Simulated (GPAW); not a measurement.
## Ballistic transport through a Li chain with a Mg atom on top of one atom, from relaxation to T(E)

How well does a Li chain with a Mg atom on top of one atom conduct once its atoms have relaxed, and how much do cheaper levels lose?

Main program and level: GPAW 26.7.0; GPAW LCAO, PAW setups; relaxation of the junction within the symmetry of its start, lead ends held, in the first sound run; inputs show where later runs differ.

## (1) Starting point

The cell holds 14 atoms: 13 Li and 1 Mg. Cell: a = 9.000 Å, b = 9.000 Å, c = 38.350 Å, α = 90.0°, β = 90.0°, γ = 90.0°. Regions: left lead, 6 atoms (6 Li); channel, 2 atoms (1 Li and 1 Mg); right lead, 6 atoms (6 Li). Vacuum lies along a and b. The structure is stacked along c, and the current runs across the ab planes.

## (2) Relaxation

Transmission follows bond lengths closely, so the atoms between the held lead ends are relaxed first, within whatever symmetry the start has.

Contents of run.py:

```python
import json
from ase import Atoms
from ase.constraints import FixAtoms
from ase.optimize import BFGS
from gpaw import GPAW, FermiDirac

device = Atoms(
    ['Li', 'Li', 'Li', 'Li', 'Li', 'Li', 'Li', 'Mg', 'Li', 'Li', 'Li', 'Li', 'Li', 'Li'],
    positions=[
        [4.50000, 4.50000, 1.47500],
        [4.50000, 4.50000, 4.42500],
        [4.50000, 4.50000, 7.37500],
        [4.50000, 4.50000, 10.32500],
        [4.50000, 4.50000, 13.27500],
        [4.50000, 4.50000, 16.22500],
        [4.50000, 4.50000, 19.17500],
        [7.34530, 4.50000, 19.17500],
        [4.50000, 4.50000, 22.12500],
        [4.50000, 4.50000, 25.07500],
        [4.50000, 4.50000, 28.02500],
        [4.50000, 4.50000, 30.97500],
        [4.50000, 4.50000, 33.92500],
        [4.50000, 4.50000, 36.87500]],
    cell=[[9.0, 0.0, 0.0], [0.0, 9.0, 0.0], [0.0, 0.0, 38.35]],
    pbc=True)

device.set_constraint(FixAtoms([0, 1, 2, 3, 4, 9, 10, 11, 12, 13]))
device.calc = GPAW(mode='lcao', basis='dzp', xc='PBE', h=0.18,
                   kpts={'size': (1, 1, 2), 'gamma': True},
                   symmetry={'tolerance': 1e-3, 'extra_ids': [1, 1, 1, 1, 1, 0, 0, 0, 0, 1, 1, 1, 1, 1]},
                   occupations=FermiDirac(0.1), maxiter=250,
                   mixer=dict(beta=0.1, nmaxold=8, weight=100.0),
                   convergence=dict(density=0.0001), txt='relax.txt')
path = []
opt = BFGS(device, maxstep=0.15)
opt.attach(lambda: path.append((device.get_potential_energy(), device.positions.tolist(), device.get_forces().tolist())))
relaxed = bool(opt.run(fmax=0.05, steps=50))
json.dump(dict(relaxed=relaxed, path=path, positions=device.positions.tolist(), moments=device.get_magnetic_moments().tolist(),
               forces=device.get_forces(apply_constraint=False).tolist()), open('result.json', 'w'))
```

Started as:

```
> OMP_NUM_THREADS=1 OPENBLAS_NUM_THREADS=1 python run.py
```

Output:

```text
Step          Energy          fmax
BFGS:    0      -10.631758        0.183314
BFGS:    1      -10.632425        0.179850
BFGS:    2      -10.653815        0.134458
BFGS:    3      -10.655651        0.165225
BFGS:    4      -10.657404        0.195161
BFGS:    5      -10.659569        0.222455
BFGS:    6      -10.664199        0.251652
BFGS:    7      -10.674411        0.288324
BFGS:    8      -10.685499        0.308190
BFGS:    9      -10.705691        0.316595
BFGS:   10      -10.748525        0.311685
BFGS:   11      -10.797374        0.290759
BFGS:   12      -10.846159        0.234213
BFGS:   13      -10.874292        0.047717
```

It took 7.4 min on 1 thread of Arm Neoverse V1, shared host; peak memory 1.5 GiB.

The steps of the relaxation:

```csv
step,energy less that of the first step (eV),largest force (eV/Å)
1,0.0000,0.1833
2,-0.0007,0.1799
3,-0.0215,0.1345
4,-0.0232,0.1652
5,-0.0248,0.1952
6,-0.0268,0.2225
7,-0.0310,0.2517
8,-0.0404,0.2883
9,-0.0506,0.3082
10,-0.0687,0.3166
11,-0.1076,0.3117
12,-0.1527,0.2908
13,-0.1988,0.2342
14,-0.2265,0.0477
```

The atoms that moved most (Å):

```csv
atom,dx,dy,dz,length
Li9,0.817,0.000,-0.126,0.827
Li6,0.817,0.000,0.126,0.827
Mg8,-0.727,0.000,0.000,0.727
Li7,-0.712,0.000,0.000,0.712
```

The relaxation lowered the energy of the cell by 0.227 eV (energies extrapolated to zero smearing; the optimiser's log prints free energies). The largest force left on a free atom is 0.048 eV/Å.

## (3) GPAW, dzp

The script solves lead and junction separately, takes H and S in the orbital basis, and joins semi-infinite leads through their self-energies; the dzp basis is the working standard.

This step: GPAW LCAO, PAW setups; Landauer transmission from Green's functions with principal layers (ASE), zero bias (GPAW 26.7.0).

Contents of run.py:

```python
import json
import numpy as np
from ase import Atoms
from ase.transport.calculators import TransportCalculator
from gpaw import GPAW, FermiDirac
from gpaw.lcao.tools import get_lcao_hamiltonian
from scipy.linalg import eigh

# The junction with lead layers at both ends, along the third cell vector
device = Atoms(
    ['Li', 'Li', 'Li', 'Li', 'Li', 'Li', 'Li', 'Mg', 'Li', 'Li', 'Li', 'Li', 'Li', 'Li'],
    positions=[
        [4.50000, 4.50000, 1.47500],
        [4.50000, 4.50000, 4.42500],
        [4.50000, 4.50000, 7.37500],
        [4.50000, 4.50000, 10.32500],
        [4.50000, 4.50000, 13.27500],
        [5.31732, 4.50000, 16.35105],
        [3.78816, 4.50000, 19.17500],
        [6.61810, 4.50000, 19.17500],
        [5.31732, 4.50000, 21.99895],
        [4.50000, 4.50000, 25.07500],
        [4.50000, 4.50000, 28.02500],
        [4.50000, 4.50000, 30.97500],
        [4.50000, 4.50000, 33.92500],
        [4.50000, 4.50000, 36.87500]],
    cell=[[9.0, 0.0, 0.0], [0.0, 9.0, 0.0], [0.0, 0.0, 38.35]],
    pbc=True)

# One principal layer of the lead: the first 3 atoms of the device
lead = Atoms(
    ['Li', 'Li', 'Li'],
    positions=[
        [4.50000, 4.50000, 1.47500],
        [4.50000, 4.50000, 4.42500],
        [4.50000, 4.50000, 7.37500]],
    cell=[[9.0, 0.0, 0.0], [0.0, 9.0, 0.0], [0.0, 0.0, 8.85]],
    pbc=True)

settings = dict(mode='lcao', basis='dzp', xc='PBE', h=0.2,
                occupations=FermiDirac(0.1), maxiter=250,
                mixer=dict(beta=0.1, nmaxold=8, weight=100.0),
                convergence=dict(density=0.0001))
energies = np.arange(-2, 2 + 1e-9, 0.025)
eta = 0.0001
n1, n2 = 1, 1
# k and -k transmit alike, so half of the mesh across the current serves
mesh = [(i, j) for i in range(n1) for j in range(n2) if (i, j) <= (-i % n1, -j % n2)]
weights = np.array([1 if (i, j) == (-i % n1, -j % n2) else 2 for i, j in mesh]) / (n1 * n2)


def ground_state(atoms, size, txt):
    atoms.calc = GPAW(kpts={'size': size, 'gamma': True}, symmetry={'tolerance': 1e-3}, txt=txt, **settings)
    atoms.get_potential_energy()
    return atoms.calc.get_fermi_level()


def blocks(atoms, fermi, points, nz, cells):
    """H - E_F S and S between cell 0 and the cells above it, at each point across the current."""
    kz = np.arange(nz) / nz
    calc = atoms.calc.fixed_density(kpts=[(*k, z) for k in points for z in kz], symmetry='off', txt=None)
    H, S = get_lcao_hamiltonian(calc)
    H = (H - fermi * S).reshape(len(H), len(points), nz, *S.shape[1:])
    S = S.reshape(H.shape[1:])
    phases = [np.exp(-2j * np.pi * kz * R) / nz for R in cells]
    return [(np.einsum('skzij,z->ksij', H, p), np.einsum('kzij,z->kij', S, p)) for p in phases]


def pair(a, b):
    return np.block([[a, b], [b.T.conj(), a]])


def count_channels(h, s, cells, nk=240):
    """Half the number of times that the lead's bands cross each energy, unfolded to its shortest repeat."""
    b = len(h) // cells
    bands = []
    for k in (np.arange(nk + 1) + 0.5) / nk:
        hk, sk = h[:b, :b].copy(), s[:b, :b].copy()
        for R in range(1, cells):
            phase, block = np.exp(2j * np.pi * k * R), slice(R * b, (R + 1) * b)
            hk += h[:b, block] * phase + (h[:b, block] * phase).T.conj()
            sk += s[:b, block] * phase + (s[:b, block] * phase).T.conj()
        w, u = eigh(sk)
        x = u[:, w > 1e-5] / w[w > 1e-5]**0.5  # drop near-dependent combinations
        bands.append(np.r_[eigh(x.T.conj() @ hk @ x, eigvals_only=True), [1e9] * (w <= 1e-5).sum()])
    below = np.array(bands)[:, :, None] < energies
    return (below[1:] != below[:-1]).sum((0, 1)) / 2


fermi_lead = ground_state(lead, (1, 1, 13), 'lead.txt')
fermi_device = ground_state(device, (1, 1, 2), 'device.txt')
T, channels, eigen, tail, misfit, shifts = [], [], [], 0.0, 0.0, []
for first in range(0, len(mesh), 566):
    points = [(i / n1, j / n2) for i, j in mesh[first:first + 566]]
    (H0k, S0k), (H1k, S1k), (H2k, _) = blocks(lead, fermi_lead, points, 5, range(3))
    [(Hk, Sk)] = blocks(device, fermi_device, points, 2, [0])
    tail = max(tail, abs(H2k).max())
    for H0, S0, H1, S1, H, S in zip(H0k, S0k, H1k, S1k, Hk, Sk):
        n = len(S0)
        # Shift the lead onto the potential of the device's first layer
        shift = ((H[:, 0, 0] - H0[:, 0, 0]) / S0[0, 0]).real.mean()
        shifts.append(shift)
        misfit = max(misfit, abs(H[:, :n, :n] - H0 - shift * S0).max())
        Tk, Ck, Ek = [], [], []
        for s in range(len(H)):
            t = s % len(H0)  # a lead without moments serves both spins
            h1, s1 = pair(H0[t] + shift * S0, H1[t] + shift * S1), pair(S0, S1)
            leads = dict(h1=h1, s1=s1, energies=energies, eta=eta, eta1=eta, eta2=eta)
            calc = TransportCalculator(h=H[s], s=S, eigenchannels=3, **leads)
            Tk.append(calc.get_transmission())
            Ek.append(np.sort(calc.eigenchannels_ne, axis=0)[::-1])
            Ck.append(count_channels(h1, s1, 6))
        T.append(Tk)
        channels.append(Ck)
        eigen.append(Ek)
T, channels = np.array(T), np.array(channels)
mean, open_channels = np.einsum('kse,k->se', T, weights), np.einsum('kse,k->se', channels, weights)

print(f'basis functions: device {len(S)}, principal layer {n}')
print(f'Fermi level: lead {fermi_lead:.4f} eV, device {fermi_device:.4f} eV; lead shifted by {np.mean(shifts):.4f} eV')
print(f'largest coupling past the next layer {tail:.2e} eV, largest misfit of the first layer {misfit:.3f} eV')
print('  E-E_F (eV)   ' + 'T (one spin)  channels')
for e, t, c in zip(energies, mean.T, open_channels.T):
    print(f'{e:10.3f}  ', *[f'{x:11.4e}' for x in t], *[f'{x:9.4f}' for x in c])

kT = 8.617333e-5 * 300
fine = np.linspace(energies[0], energies[-1], 4001)
both = np.exp(np.interp(fine, energies, np.log(np.maximum(mean.sum(0) * 2 / len(mean), 1e-30))))
fermi = lambda mu: 1 / (1 + np.exp(np.clip((fine - mu) / kT, -200, 200)))
slope = fermi(0) * (1 - fermi(0)) / kT
G = np.trapezoid(both * slope, fine) / 2
seebeck = -np.trapezoid(both * slope * fine, fine) / (2 * G * 300) * 1e6
print(f'conductance at 300 K: {G:.5g} G0 a cell; thermopower {seebeck:.4g} uV/K')
bias = [0.1, 0.2, 0.5, 1.0, 1.5, 2.0]
current = [38.74 * np.trapezoid(both * (fermi(V / 2) - fermi(-V / 2)), fine) for V in bias]
for V, I in zip(bias, current):
    print(f'current from the zero-bias T(E) at {V} V: {I:.5g} uA')
zero = abs(energies).argmin()
json.dump(dict(energies=energies.tolist(), T=mean.tolist(), channels=open_channels.tolist(), G=G, seebeck=seebeck,
               bias=bias, current=current, tail=tail, misfit=misfit, shift=np.mean(shifts), n_device=len(S), n_lead=n,
               fermi=[fermi_lead, fermi_device], energy=device.get_potential_energy(),
               moments=device.get_magnetic_moments().tolist(), mesh=mesh, weights=weights.tolist(),
               T_k=T[:, :, zero].tolist(), eigen=np.array(eigen[0]).tolist()), open('result.json', 'w'))
```

Output:

```text
basis functions: device 84, principal layer 15
Fermi level: lead -2.7382 eV, device -2.5729 eV; lead shifted by -0.0008 eV
largest coupling past the next layer 1.28e-08 eV, largest misfit of the first layer 0.005 eV
  E-E_F (eV)   T (one spin)  channels
    -2.000    2.7120e-17    0.0000
    -1.975    2.6868e-17    0.0000
    -1.950    2.6614e-17    0.0000
    -1.925    2.6357e-17    0.0000
    -1.900    2.6099e-17    0.0000
    -1.875    2.5837e-17    0.0000
    -1.850    2.5573e-17    0.0000
    -1.825    2.5306e-17    0.0000
    -1.800    2.5036e-17    0.0000
    -1.775    2.4762e-17    0.0000
    -1.750    2.4484e-17    0.0000
    -1.725    2.4203e-17    0.0000
    -1.700    2.3917e-17    0.0000
    -1.675    2.3627e-17    0.0000
    -1.650    2.3332e-17    0.0000
    -1.625    2.3033e-17    0.0000
[...]
1.825    2.0097e-02    1.0000
     1.850    1.6569e-02    1.0000
     1.875    1.3488e-02    1.0000
     1.900    1.0821e-02    1.0000
     1.925    8.5366e-03    1.0000
     1.950    6.6014e-03    1.0000
     1.975    4.9844e-03    1.0000
     2.000    3.6548e-03    1.0000
conductance at 300 K: 0.60689 G0 a cell; thermopower 64.77 uV/K
current from the zero-bias T(E) at 0.1 V: 4.5847 uA
current from the zero-bias T(E) at 0.2 V: 8.8096 uA
current from the zero-bias T(E) at 0.5 V: 23.481 uA
current from the zero-bias T(E) at 1.0 V: 54.333 uA
current from the zero-bias T(E) at 1.5 V: 86.028 uA
current from the zero-bias T(E) at 2.0 V: 101.33 uA
```

The job ended after 35 s (1 thread; peak memory 1.1 GiB).

This step gave:

- conductance: 0.6069 G₀
- largest coupling past the next principal layer: 1.28e-8 eV
- largest misfit of the first principal layer: 0.004813 eV
- shift that aligns the lead: -7.71e-4 eV
- basis functions of the junction: 84
- basis functions of a principal layer: 15
- transmission at the Fermi level (one spin): 0.6870
- open channels of the lead at the Fermi level (one spin): 1

One spin. Table of transmission, zone mean by energy, zero at the Fermi level:

energy (eV), transmission, zone mean and a bar:
```
   -2.000      0.000 
   -1.800      0.000 
   -1.600      0.000 
   -1.400      0.000 
   -1.200      0.000 
   -1.000      0.000 
   -0.800      0.000 
   -0.600      0.990 ##############################
   -0.400      0.996 ##############################
   -0.325      0.997 ##############################
   -0.200      0.993 ##############################
    0.000      0.687 #####################
    0.200      0.376 ###########
    0.400      0.630 ###################
    0.600      0.691 #####################
    0.800      0.683 #####################
    1.000      0.648 ###################
    1.150      0.944 ############################
    1.200      0.007 
    1.325      0.169 #####
    1.400      0.155 #####
    1.600      0.076 ##
    1.800      0.024 #
    2.000      0.004
```

Crossings of the lead's bands, unfolded to its shortest repeat. Table of open channels, zone mean by energy, zero at the Fermi level:

```csv
energy (eV),"open channels, zone mean"
-0.800,0
-0.600,1
-0.400,1
-0.200,1
0.000,1
0.200,1
0.400,1
0.600,1
0.800,1
1.000,1
1.200,1
1.400,1
1.600,1
1.800,1
2.000,1
```

Not self-consistent under bias; the bias window is split evenly. Table of current through one cell, from the zero-bias transmission by bias:

```csv
bias (V),"current through one cell, from the zero-bias transmission (μA)"
0.100,4.58
0.200,8.81
0.500,23.5
1.000,54.3
1.500,86.0
2.000,101
```

The transmission of the three most open eigenchannels by energy, zero at the Fermi level:

```csv
energy (eV),channel 1,channel 2 = channel 3
-0.800,8.8e-9,0
-0.600,0.990,0
-0.400,0.996,0
-0.200,0.993,0
0.000,0.687,0
0.200,0.376,0
0.400,0.630,0
0.600,0.691,0
0.800,0.683,0
1.000,0.648,0
1.200,0.00738,0
1.400,0.155,0
1.600,0.0762,0
1.800,0.0241,0
2.000,0.00365,0
```

One computed point stands apart from its neighbours (T = 0.00620 at 0.1 eV, between 0.0385 and 0.0861), which enters the thermal average. Couplings past the next layer reach 1.3e-8 eV, small enough to drop; the matrix elements of the cell's first layer differ from the bulk lead's by up to 0.0048 eV. That layer keeps its own values in the calculation, and only beyond it is the lead taken as perfect. The Fermi levels of lead and junction count from different zeros of potential, one for each periodic cell; with both set to zero, the small remaining shift is what aligns them. By hand: G = 0.6069 × 77.48 μS = 47.0 μS, a resistance of 21.3 kΩ; at 0.1 V a linear junction would pass 4.70 μA, and the integral over the bias window gives 4.58 μA.

## (4) Single-zeta polarised basis

The second zeta is dropped, the polarisation orbitals stay.

Edit run.py of step 3 so:

```diff
@@ -39,3 +39,3 @@
 
-settings = dict(mode='lcao', basis='dzp', xc='PBE', h=0.2,
+settings = dict(mode='lcao', basis='szp(dzp)', xc='PBE', h=0.2,
                 occupations=FermiDirac(0.1), maxiter=250,
```

Output:

```text
basis functions: device 63, principal layer 12
Fermi level: lead -2.8434 eV, device -2.6587 eV; lead shifted by -0.0005 eV
largest coupling past the next layer 1.26e-08 eV, largest misfit of the first layer 0.006 eV
  E-E_F (eV)   T (one spin)  channels
    -2.000    4.0803e-22    0.0000
    -1.975    3.9335e-22    0.0000
    -1.950    3.7889e-22    0.0000
    -1.925    3.6463e-22    0.0000
    -1.900    3.5057e-22    0.0000
    -1.875    3.3669e-22    0.0000
    -1.850    3.2300e-22    0.0000
    -1.825    3.0950e-22    0.0000
    -1.800    2.9616e-22    0.0000
    -1.775    2.8301e-22    0.0000
    -1.750    2.7002e-22    0.0000
    -1.725    2.5720e-22    0.0000
    -1.700    2.4456e-22    0.0000
    -1.675    2.3208e-22    0.0000
    -1.650    2.1978e-22    0.0000
    -1.625    2.0767e-22    0.0000
[...]
1.825    6.6008e-02    1.0000
     1.850    5.8736e-02    1.0000
     1.875    5.1910e-02    1.0000
     1.900    4.5540e-02    1.0000
     1.925    3.9629e-02    1.0000
     1.950    3.4175e-02    1.0000
     1.975    2.9177e-02    1.0000
     2.000    2.4626e-02    1.0000
conductance at 300 K: 0.6626 G0 a cell; thermopower 58.13 uV/K
current from the zero-bias T(E) at 0.1 V: 4.9782 uA
current from the zero-bias T(E) at 0.2 V: 9.4145 uA
current from the zero-bias T(E) at 0.5 V: 24.004 uA
current from the zero-bias T(E) at 1.0 V: 54.21 uA
current from the zero-bias T(E) at 1.5 V: 84.217 uA
current from the zero-bias T(E) at 2.0 V: 97.286 uA
```

The job ended after 32 s (1 thread; peak memory 1.1 GiB).

Numbers from this step:

| Property | Result |
| --- | --- |
| conductance | 0.6626 G₀ |
| largest coupling past the next principal layer | 1.26e-8 eV |
| largest misfit of the first principal layer | 0.005639 eV |
| shift that aligns the lead | -4.52e-4 eV |
| basis functions of the junction | 63 |
| basis functions of a principal layer | 12 |
| transmission at the Fermi level (one spin) | 0.7559 |

One spin. Transmission, zone mean against energy, zero at the Fermi level:

```csv
energy (eV),"transmission, zone mean"
-2.000,0
-1.900,0
-1.800,0
-1.700,0
-1.600,0
-1.500,0
-1.400,0
-1.300,0
-1.200,0
-1.100,0
-1.000,0
-0.900,0
-0.800,7.5e-10
-0.700,0.987
-0.600,0.995
-0.500,0.995
-0.400,0.995
-0.300,0.996
-0.250,0.997
-0.200,0.996
-0.100,0.978
0.000,0.756
0.100,0.00103
0.200,0.356
0.300,0.527
0.400,0.595
0.500,0.627
0.600,0.642
0.650,0.642
0.700,0.640
0.800,0.628
0.900,0.605
1.000,0.578
1.100,0.555
1.200,0.583
1.275,0.969
1.300,0.131
1.400,0.185
1.450,0.191
1.500,0.181
1.600,0.147
1.700,0.108
1.800,0.0737
1.900,0.0455
2.000,0.0246
```

Crossings of the lead's bands, unfolded to its shortest repeat. Open channels, zone mean against energy, zero at the Fermi level:

energy (eV), open channels, zone mean and a bar:
```
   -0.800       0.00 
   -0.700       1.00 ##############################
   -0.600       1.00 ##############################
   -0.500       1.00 ##############################
   -0.400       1.00 ##############################
   -0.300       1.00 ##############################
   -0.200       1.00 ##############################
   -0.100       1.00 ##############################
    0.000       1.00 ##############################
    0.100       1.00 ##############################
    0.200       1.00 ##############################
    0.300       1.00 ##############################
    0.400       1.00 ##############################
    0.500       1.00 ##############################
    0.600       1.00 ##############################
    0.700       1.00 ##############################
    0.800       1.00 ##############################
    0.900       1.00 ##############################
    1.000       1.00 ##############################
    1.100       1.00 ##############################
    1.200       1.00 ##############################
    1.300       1.00 ##############################
    1.400       1.00 ##############################
    1.500       1.00 ##############################
    1.600       1.00 ##############################
    1.700       1.00 ##############################
    1.800       1.00 ##############################
    1.900       1.00 ##############################
    2.000       1.00 ##############################
```

Not self-consistent under bias; the bias window is split evenly. Table of current through one cell, from the zero-bias transmission by bias:

```csv
bias (V),"current through one cell, from the zero-bias transmission (μA)"
0.100,4.98
0.200,9.41
0.500,24.0
1.000,54.2
1.500,84.2
2.000,97.3
```

Table of transmission of the three most open eigenchannels by energy, zero at the Fermi level:

```csv
energy (eV),channel 1,channel 2 = channel 3
-0.800,7.5e-10,0
-0.700,0.987,0
-0.600,0.995,0
-0.500,0.995,0
-0.400,0.995,0
-0.300,0.996,0
-0.200,0.996,0
-0.100,0.978,0
0.000,0.756,0
0.100,0.00103,0
0.200,0.356,0
0.300,0.527,0
0.400,0.595,0
0.500,0.627,0
0.600,0.642,0
0.700,0.640,0
0.800,0.628,0
0.900,0.605,0
1.000,0.578,0
1.100,0.555,0
1.200,0.583,0
1.300,0.131,0
1.400,0.185,0
1.500,0.181,0
1.600,0.147,0
1.700,0.108,0
1.800,0.0737,0
1.900,0.0455,0
2.000,0.0246,0
```

The conductance, 0.663 G₀, lies 9.2 % above that of the dzp run. One computed point stands apart from its neighbours (T = 0.00103 at 0.1 eV, between 0.0681 and 0.0690), which enters the thermal average.

(Part 1 of 2 ends here.)

[Logs are printed without paths, hosts, clocks, repeated set-up lines and the standing remarks that a program may print on its own settings, such as how far it seeks lower states.]

[Hosts, paths, dates, database ids (printed as entryN), source tags and the programs' standing remarks are cut or masked in the printed files.]
